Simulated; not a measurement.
# Rh(110) / 3 layers Ir(110) / Rh(110): resistance against film thickness, part 2 of 3

How does the resistance across the layers grow with the film in Rh(110) / 3 layers Ir(110) / Rh(110)?

unnamed code; plane-wave DFT, PBE, PAW files; ballistic transport by layer matching (Landauer), zero bias.

So far. Step 2 (With 3 layers): The lead's potential steps by 8.5 meV from period to period, small in itself. The program estimates the junction's conductance to 3 % from the k-mesh, 0.2 % from the leads' distance from neutral and 52 % from their steps; more lead layers would test the latter.

## (3) With 5 layers, film layers 5

The stack now holds 5 film layers; the k-mesh follows the cell, and the energies span -0.27 to 0.27 eV.

System of this step: Rh(110) / 5 layers Ir(110) / Rh(110). The cell holds 17 atoms: 12 Rh and 5 Ir. Its edges and angles: a = 2.689 Å, b = 3.803 Å, c = 23.170 Å, α = 85.3°, β = 86.7°, γ = 90.0°. It derives from Rh and Ir. Regions: lead, 12 atoms (12 Rh); films, 5 atoms (5 Ir). The structure is stacked along c, and the current runs across the ab planes.

File input.yaml:

```yaml
crystal:
  lattice:
    - [2.6891977995, 0.0, 0.0]
    - [0.0, 3.8031, 0.0]
    - [1.3445988998, 1.90155, 23.0525344397]
  atoms:
    - { symbol: Rh, position: [0.9854181012, 0.9854181012, 0.0291637977] }
    - { symbol: Rh, position: [0.4562543035, 0.4562543035, 0.087491393] }
    - { symbol: Rh, position: [0.9270905059, 0.9270905059, 0.1458189883] }
    - { symbol: Rh, position: [0.3979267082, 0.3979267082, 0.2041465836] }
    - { symbol: Rh, position: [0.8687629105, 0.8687629105, 0.2624741789] }
    - { symbol: Rh, position: [0.3395991129, 0.3395991129, 0.3208017742] }
    - { symbol: Ir, position: [0.8100137712, 0.8100137712, 0.3799724575] }
    - { symbol: Ir, position: [0.2800068856, 0.2800068856, 0.4399862288] }
    - { symbol: Ir, position: [0.75, 0.75, 0.5] }
    - { symbol: Ir, position: [0.2199931144, 0.2199931144, 0.5600137712] }
    - { symbol: Ir, position: [0.6899862288, 0.6899862288, 0.6200275425] }
    - { symbol: Rh, position: [0.1604008871, 0.1604008871, 0.6791982258] }
    - { symbol: Rh, position: [0.6312370895, 0.6312370895, 0.7375258211] }
    - { symbol: Rh, position: [0.1020732918, 0.1020732918, 0.7958534164] }
    - { symbol: Rh, position: [0.5729094941, 0.5729094941, 0.8541810117] }
    - { symbol: Rh, position: [0.0437456965, 0.0437456965, 0.912508607] }
    - { symbol: Rh, position: [0.5145818988, 0.5145818988, 0.9708362023] }
kpoints:
  mp_grid: { grid: [14, 10, 2] }
hamiltonian:
  xc: pbe
scf:
  occupations: { method: fermi_dirac, width: 0.1 }
output:
  transmission:
    leads: [[0, 1]]
    kmesh: [28, 20]
    e_range: [-0.27, 0.27]
    de: 0.036
  write_potential: true
  write_density: true
  volumetric_format: npy
```

Run with:

```bash
$ dft run input.yaml --threads 4 --pin off --max-ram 8192MiB --backend cpu --events-out ev --progress --plain --runs-dir out
```

Numbers of over 12 decimals in the logs are rounded to 6 here.

Log:

```text
[...]
Crystal: 17 atoms, lattice volume = 235.765 Å³
Basis set: ecut = 420 eV, 4635 PW (Γ)
Bands: 174, of which v1, the nominal top of the filled ones, is band 145 counted from 1 (144 counted from 0)
Symmetry: 2 space group operations
k-points: 144 of 280
[...]
--- Transmission ---
  basis      : 89 plane waves across, 48 finite elements along
  points     : 282, standing for a mesh of 28 x 20
[...]
filled         : 11.2 meV under the level at which it is neutral
    channels       : 3.089286e0 a spin
[...]
slowest decay  : 0.0179 /Å at (0.3929, 0.3500)
  junction   : crystal 0 to crystal 0, 0.00 to 20.36 Å
    transmission   : 2.671316e0 a spin
[...]
resistance     : 6.1849e-5 Ω µm² beyond half of each lead's own
[key lines of the parts left out:]
SCF converged after 8 iterations
Free energy (F): -136511.472761 eV
Fermi energy:    23.395845 eV
```

It took 4.7 min on 4 threads of Intel Xeon 6975P-C (Granite Rapids), shared host; peak memory 3.8 GiB; 17 min of CPU time.

Numbers from this step:

```
free energy                                                                : -136511.4728 eV
energy at zero smearing                                                    : -136511.1295 eV
Fermi energy                                                               : 23.40 eV
step of the lead's potential                                               : 9.2 meV
conductance of the junction                                                : 2.02e15 S/m²
junction conductance per cell                                              : 2.660 G₀
estimated errors of the junction's conductance                             : 0.1, 0.1, 2.9, 19.7, 0.1 % (energy step, band edges, k-mesh, leads' steps, distance from neutral)
area resistance that the stack adds (contact term taken off, spin by spin) : 0.06185 fΩ m²
```

Per spin. The transmission, zone mean by energy, zero at the Fermi level:

| energy (eV) | transmission, zone mean |
| --- | --- |
| -0.270 | 2.61 |
| -0.234 | 2.59 |
| -0.198 | 2.61 |
| -0.162 | 2.63 |
| -0.126 | 2.66 |
| -0.090 | 2.69 |
| -0.054 | 2.65 |
| -0.018 | 2.65 |
| 0.018 | 2.67 |
| 0.054 | 2.68 |
| 0.090 | 2.67 |
| 0.126 | 2.69 |
| 0.162 | 2.69 |
| 0.198 | 2.69 |
| 0.234 | 2.68 |
| 0.270 | 2.65 |

The conductance of the junction is 2.0e15 S/m², 4.1 % under the 2.1e15 S/m² of the last finished run, no more than the error estimates, leads' steps apart, of 3 and 2.9 % together. The estimate from the leads' steps, 20 %, is larger still.

## (4) With 6 layers, k-mesh 14×10×1, film layers 6

The stack now holds 6 film layers; the k-mesh follows the cell, and the energies span -0.27 to 0.27 eV.

System of this step: Rh(110) / 6 layers Ir(110) / Rh(110). The cell holds 18 atoms: 12 Rh and 6 Ir. Cell: a = 2.689 Å, b = 3.803 Å, c = 24.436 Å, α = 90.0°, β = 90.0°, γ = 90.0°. It derives from Rh and Ir. Regions: lead, 12 atoms (12 Rh); films, 6 atoms (6 Ir). The structure is stacked along c, and the current runs across the ab planes.

File input.yaml:

```yaml
crystal:
  lattice:
    - [2.6891977995, 0.0, 0.0]
    - [0.0, 3.8031, 0.0]
    - [0.0, 0.0, 24.4360039682]
  atoms:
    - { symbol: Rh, position: [0.0, 0.0, 0.0275126592] }
    - { symbol: Rh, position: [0.5, 0.5, 0.0825379777] }
    - { symbol: Rh, position: [0.0, 0.0, 0.1375632961] }
    - { symbol: Rh, position: [0.5, 0.5, 0.1925886145] }
    - { symbol: Rh, position: [0.0, 0.0, 0.247613933] }
    - { symbol: Rh, position: [0.5, 0.5, 0.3026392514] }
    - { symbol: Ir, position: [0.0, 0.0, 0.3584599255] }
    - { symbol: Ir, position: [0.5, 0.5, 0.4150759553] }
    - { symbol: Ir, position: [0.0, 0.0, 0.4716919851] }
    - { symbol: Ir, position: [0.5, 0.5, 0.5283080149] }
    - { symbol: Ir, position: [0.0, 0.0, 0.5849240447] }
    - { symbol: Ir, position: [0.5, 0.5, 0.6415400745] }
    - { symbol: Rh, position: [0.0, 0.0, 0.6973607486] }
    - { symbol: Rh, position: [0.5, 0.5, 0.752386067] }
    - { symbol: Rh, position: [0.0, 0.0, 0.8074113855] }
    - { symbol: Rh, position: [0.5, 0.5, 0.8624367039] }
    - { symbol: Rh, position: [0.0, 0.0, 0.9174620223] }
    - { symbol: Rh, position: [0.5, 0.5, 0.9724873408] }
kpoints:
  mp_grid: { grid: [14, 10, 1] }
hamiltonian:
  xc: pbe
scf:
  occupations: { method: fermi_dirac, width: 0.1 }
output:
  transmission:
    leads: [[0, 1]]
    kmesh: [28, 20]
    e_range: [-0.27, 0.27]
    de: 0.036
  write_potential: true
  write_density: true
  volumetric_format: npy
```

Log:

```text
[...]
Crystal: 18 atoms, lattice volume = 249.914 Å³
Basis set: ecut = 420 eV, 4909 PW (Γ)
Bands: 184, of which v1, the nominal top of the filled ones, is band 153 counted from 1 (152 counted from 0)
Symmetry: 8 space group operations
[...]
k-points: 48 of 140
[...]
--- Transmission ---
  basis      : 89 plane waves across, 48 finite elements along
  points     : 165, standing for a mesh of 28 x 20
[...]
filled         : 19.3 meV under the level at which it is neutral
    channels       : 3.089286e0 a spin
[...]
slowest decay  : 0.0242 /Å at (0.3929, 0.3500)
  junction   : crystal 0 to crystal 0, -0.00 to 21.75 Å
    transmission   : 2.654092e0 a spin
[...]
resistance     : 6.3495e-5 Ω µm² beyond half of each lead's own
[key lines of the parts left out:]
SCF converged after 8 iterations
Free energy (F): -148446.779819 eV
Fermi energy:    23.519922 eV
```

Run time: 2.8 min. Hardware: 4 threads; peak memory 2.2 GiB.

This step gave:

- free energy: -148446.7798 eV
- energy at zero smearing: -148446.4304 eV
- Fermi energy: 23.52 eV
- step of the lead's potential: 9.3 meV
- estimated errors of the lead's conductance: 0, 3.4, 0.6 % (band edges, k-mesh, distance from neutral)
- lead conductance per cell: 3.031 G₀
- conductance of the junction: 2.00e15 S/m²
- junction conductance per cell: 2.645 G₀
- estimated errors of the junction's conductance: 0.1, 0.3, 3, 3.4, 0 % (energy step, band edges, k-mesh, leads' steps, distance from neutral)
- area resistance that the stack adds (contact term taken off, spin by spin): 0.06349 fΩ m²

Per spin. The transmission, zone mean by energy, zero at the Fermi level:

| energy (eV) | transmission, zone mean |
| --- | --- |
| -0.270 | 2.58 |
| -0.234 | 2.59 |
| -0.198 | 2.60 |
| -0.162 | 2.64 |
| -0.126 | 2.64 |
| -0.090 | 2.67 |
| -0.054 | 2.64 |
| -0.018 | 2.64 |
| 0.018 | 2.65 |
| 0.054 | 2.66 |
| 0.090 | 2.64 |
| 0.126 | 2.64 |
| 0.162 | 2.66 |
| 0.198 | 2.64 |
| 0.234 | 2.63 |
| 0.270 | 2.58 |

The conductance of the junction is 2.0e15 S/m², 0.56 % under the 2.0e15 S/m² of the last finished run, within the error estimates, leads' steps apart, of 2.9 and 3 %.

## (5) With 8 layers, k-mesh 14×10×1, film layers 8

The stack now holds 8 film layers; the k-mesh follows the cell, and the energies span -0.27 to 0.27 eV.

System of this step: Rh(110) / 8 layers Ir(110) / Rh(110). The cell holds 20 atoms: 12 Rh and 8 Ir. Its edges and angles: a = 2.689 Å, b = 3.803 Å, c = 27.203 Å, α = 90.0°, β = 90.0°, γ = 90.0°. It derives from Rh and Ir. Regions: lead, 12 atoms (12 Rh); films, 8 atoms (8 Ir). The structure is stacked along c, and the current runs across the ab planes.

File input.yaml:

```yaml
crystal:
  lattice:
    - [2.6891977995, 0.0, 0.0]
    - [0.0, 3.8031, 0.0]
    - [0.0, 0.0, 27.2029430253]
  atoms:
    - { symbol: Rh, position: [0.0, 0.0, 0.0247142175] }
    - { symbol: Rh, position: [0.5, 0.5, 0.0741426524] }
    - { symbol: Rh, position: [0.0, 0.0, 0.1235710874] }
    - { symbol: Rh, position: [0.5, 0.5, 0.1729995223] }
    - { symbol: Rh, position: [0.0, 0.0, 0.2224279573] }
    - { symbol: Rh, position: [0.5, 0.5, 0.2718563922] }
    - { symbol: Ir, position: [0.0, 0.0, 0.3219992835] }
    - { symbol: Ir, position: [0.5, 0.5, 0.3728566311] }
    - { symbol: Ir, position: [0.0, 0.0, 0.4237139786] }
    - { symbol: Ir, position: [0.5, 0.5, 0.4745713262] }
    - { symbol: Ir, position: [0.0, 0.0, 0.5254286738] }
    - { symbol: Ir, position: [0.5, 0.5, 0.5762860214] }
    - { symbol: Ir, position: [0.0, 0.0, 0.6271433689] }
    - { symbol: Ir, position: [0.5, 0.5, 0.6780007165] }
    - { symbol: Rh, position: [0.0, 0.0, 0.7281436078] }
    - { symbol: Rh, position: [0.5, 0.5, 0.7775720427] }
    - { symbol: Rh, position: [0.0, 0.0, 0.8270004777] }
    - { symbol: Rh, position: [0.5, 0.5, 0.8764289126] }
    - { symbol: Rh, position: [0.0, 0.0, 0.9258573476] }
    - { symbol: Rh, position: [0.5, 0.5, 0.9752857825] }
kpoints:
  mp_grid: { grid: [14, 10, 1] }
hamiltonian:
  xc: pbe
scf:
  occupations: { method: fermi_dirac, width: 0.1 }
output:
  transmission:
    leads: [[0, 1]]
    kmesh: [28, 20]
    e_range: [-0.27, 0.27]
    de: 0.036
  write_potential: true
  write_density: true
  volumetric_format: npy
```

Log:

```text
[...]
Crystal: 20 atoms, lattice volume = 278.212 Å³
Basis set: ecut = 420 eV, 5471 PW (Γ)
Bands: 204, of which v1, the nominal top of the filled ones, is band 170 counted from 1 (169 counted from 0)
Symmetry: 8 space group operations
[...]
k-points: 48 of 140
[...]
--- Transmission ---
  basis      : 89 plane waves across, 57 finite elements along
  points     : 165, standing for a mesh of 28 x 20
[...]
filled         : 3.0 meV under the level at which it is neutral
    channels       : 3.071429e0 a spin
[...]
slowest decay  : 0.0073 /Å at (0.3929, 0.3500)
  junction   : crystal 0 to crystal 0, 0.00 to 24.51 Å
    transmission   : 2.593669e0 a spin
[...]
resistance     : 7.4568e-5 Ω µm² beyond half of each lead's own
[key lines of the parts left out:]
SCF converged after 7 iterations
Free energy (F): -172317.402304 eV
Fermi energy:    23.770286 eV
```

Wall time 2.9 min (4 threads); peak memory 2.6 GiB; 10 min of CPU time.

This step gave:

```yaml
free_energy: -172317.4023 eV
energy_at_zero_smearing: -172317.0058 eV
fermi_energy: 23.77 eV
step_of_the_lead_s_potential: 8.7 meV
ballistic_conductance_of_the_lead: 2.31e15 S/m²
estimated_errors_of_the_lead_s_conductance: 0, 3.4, 0.1 % (band edges, k-mesh, distance from neutral)
lead_conductance_per_cell: 3.047 G₀
conductance_of_the_junction: 1.97e15 S/m²
junction_conductance_per_cell: 2.600 G₀
estimated_errors_of_the_junction_s_conductance: 0.1, 0, 3, 6.4, 0 % (energy step, band edges, k-mesh, leads' steps, distance from neutral)
area_resistance_that_the_stack_adds_contact_term_taken_off_spin_by_spin: 0.07457 fΩ m²
```

Per spin. Transmission, zone mean against energy, zero at the Fermi level:

| energy (eV) | transmission, zone mean |
| --- | --- |
| -0.270 | 2.55 |
| -0.234 | 2.54 |
| -0.198 | 2.56 |
| -0.162 | 2.59 |
| -0.126 | 2.61 |
| -0.090 | 2.62 |
| -0.054 | 2.59 |
| -0.018 | 2.59 |
| 0.018 | 2.59 |
| 0.054 | 2.61 |
| 0.090 | 2.62 |
| 0.126 | 2.61 |
| 0.162 | 2.62 |
| 0.198 | 2.64 |
| 0.234 | 2.63 |
| 0.270 | 2.60 |

The conductance of the junction is 2.0e15 S/m², 1.7 % under the 2.0e15 S/m² of the last finished run, within the error estimates, leads' steps apart, of 3 and 3 %.

## (6) With 10 layers, k-mesh 14×10×1, film layers 10

The stack now holds 10 film layers; the k-mesh follows the cell, and the energies span -0.27 to 0.27 eV.

System of this step: Rh(110) / 10 layers Ir(110) / Rh(110). The cell holds 22 atoms: 12 Rh and 10 Ir. Its edges and angles: a = 2.689 Å, b = 3.803 Å, c = 29.970 Å, α = 90.0°, β = 90.0°, γ = 90.0°. It derives from Rh and Ir. Regions: lead, 12 atoms (12 Rh); films, 10 atoms (10 Ir). The structure is stacked along c, and the current runs across the ab planes.

File input.yaml:

```yaml
crystal:
  lattice:
    - [2.6891977995, 0.0, 0.0]
    - [0.0, 3.8031, 0.0]
    - [0.0, 0.0, 29.9698820823]
  atoms:
    - { symbol: Rh, position: [0.0, 0.0, 0.0224325023] }
    - { symbol: Rh, position: [0.5, 0.5, 0.067297507] }
    - { symbol: Rh, position: [0.0, 0.0, 0.1121625117] }
    - { symbol: Rh, position: [0.5, 0.5, 0.1570275164] }
    - { symbol: Rh, position: [0.0, 0.0, 0.201892521] }
    - { symbol: Rh, position: [0.5, 0.5, 0.2467575257] }
    - { symbol: Ir, position: [0.0, 0.0, 0.2922710253] }
    - { symbol: Ir, position: [0.5, 0.5, 0.3384330196] }
    - { symbol: Ir, position: [0.0, 0.0, 0.384595014] }
    - { symbol: Ir, position: [0.5, 0.5, 0.4307570084] }
    - { symbol: Ir, position: [0.0, 0.0, 0.4769190028] }
    - { symbol: Ir, position: [0.5, 0.5, 0.5230809972] }
    - { symbol: Ir, position: [0.0, 0.0, 0.5692429916] }
    - { symbol: Ir, position: [0.5, 0.5, 0.615404986] }
    - { symbol: Ir, position: [0.0, 0.0, 0.6615669804] }
    - { symbol: Ir, position: [0.5, 0.5, 0.7077289747] }
    - { symbol: Rh, position: [0.0, 0.0, 0.7532424743] }
    - { symbol: Rh, position: [0.5, 0.5, 0.798107479] }
    - { symbol: Rh, position: [0.0, 0.0, 0.8429724836] }
    - { symbol: Rh, position: [0.5, 0.5, 0.8878374883] }
    - { symbol: Rh, position: [0.0, 0.0, 0.932702493] }
    - { symbol: Rh, position: [0.5, 0.5, 0.9775674977] }
kpoints:
  mp_grid: { grid: [14, 10, 1] }
hamiltonian:
  xc: pbe
scf:
  occupations: { method: fermi_dirac, width: 0.1 }
output:
  transmission:
    leads: [[0, 1]]
    kmesh: [28, 20]
    e_range: [-0.27, 0.27]
    de: 0.036
  write_potential: true
  write_density: true
  volumetric_format: npy
```

Log:

```text
[...]
Crystal: 22 atoms, lattice volume = 306.511 Å³
Basis set: ecut = 420 eV, 6017 PW (Γ)
Bands: 225, of which v1, the nominal top of the filled ones, is band 187 counted from 1 (186 counted from 0)
Symmetry: 8 space group operations
[...]
k-points: 48 of 140
[...]
--- Transmission ---
  basis      : 89 plane waves across, 63 finite elements along
  points     : 165, standing for a mesh of 28 x 20
[...]
filled         : 15.7 meV under the level at which it is neutral
    channels       : 3.089286e0 a spin
[...]
slowest decay  : 0.0217 /Å at (0.3929, 0.3500)
  junction   : crystal 0 to crystal 0, 0.00 to 27.28 Å
    transmission   : 2.597159e0 a spin
[...]
resistance     : 7.5271e-5 Ω µm² beyond half of each lead's own
[key lines of the parts left out:]
SCF converged after 8 iterations
Free energy (F): -196187.933651 eV
Fermi energy:    23.944494 eV
```

Elapsed: 3.3 min, on 4 threads; peak memory 3.1 GiB; 12 min of CPU time.

This step gave:

```yaml
free_energy: -196187.9337 eV
energy_at_zero_smearing: -196187.4969 eV
fermi_energy: 23.94 eV
step_of_the_lead_s_potential: 8.6 meV
ballistic_conductance_of_the_lead: 2.30e15 S/m²
estimated_errors_of_the_lead_s_conductance: 0, 3.4, 0.5 % (band edges, k-mesh, distance from neutral)
lead_conductance_per_cell: 3.034 G₀
conductance_of_the_junction: 1.96e15 S/m²
junction_conductance_per_cell: 2.587 G₀
estimated_errors_of_the_junction_s_conductance: 0.1, 0, 3.2, 1.8, 0.1 % (energy step, band edges, k-mesh, leads' steps, distance from neutral)
area_resistance_that_the_stack_adds_contact_term_taken_off_spin_by_spin: 0.07527 fΩ m²
```

Per spin. Transmission, zone mean against energy, zero at the Fermi level:

| energy (eV) | transmission, zone mean |
| --- | --- |
| -0.270 | 2.49 |
| -0.234 | 2.50 |
| -0.198 | 2.52 |
| -0.162 | 2.57 |
| -0.126 | 2.57 |
| -0.090 | 2.60 |
| -0.054 | 2.58 |
| -0.018 | 2.58 |
| 0.018 | 2.60 |
| 0.054 | 2.59 |
| 0.090 | 2.60 |
| 0.126 | 2.59 |
| 0.162 | 2.61 |
| 0.198 | 2.59 |
| 0.234 | 2.57 |
| 0.270 | 2.53 |

The conductance of the junction is 2.0e15 S/m², 0.51 % under the 2.0e15 S/m² of the last finished run, within the error estimates, leads' steps apart, of 3 and 3.2 %.

[end of part 2 of 3]

[Logs are printed without paths, hosts, clocks, repeated set-up lines and the standing remarks that a program may print on its own settings, such as how far it seeks lower states.]

[Hosts, paths, dates, database ids (printed as entryN), source tags and the programs' standing remarks are cut or masked in the printed files.]
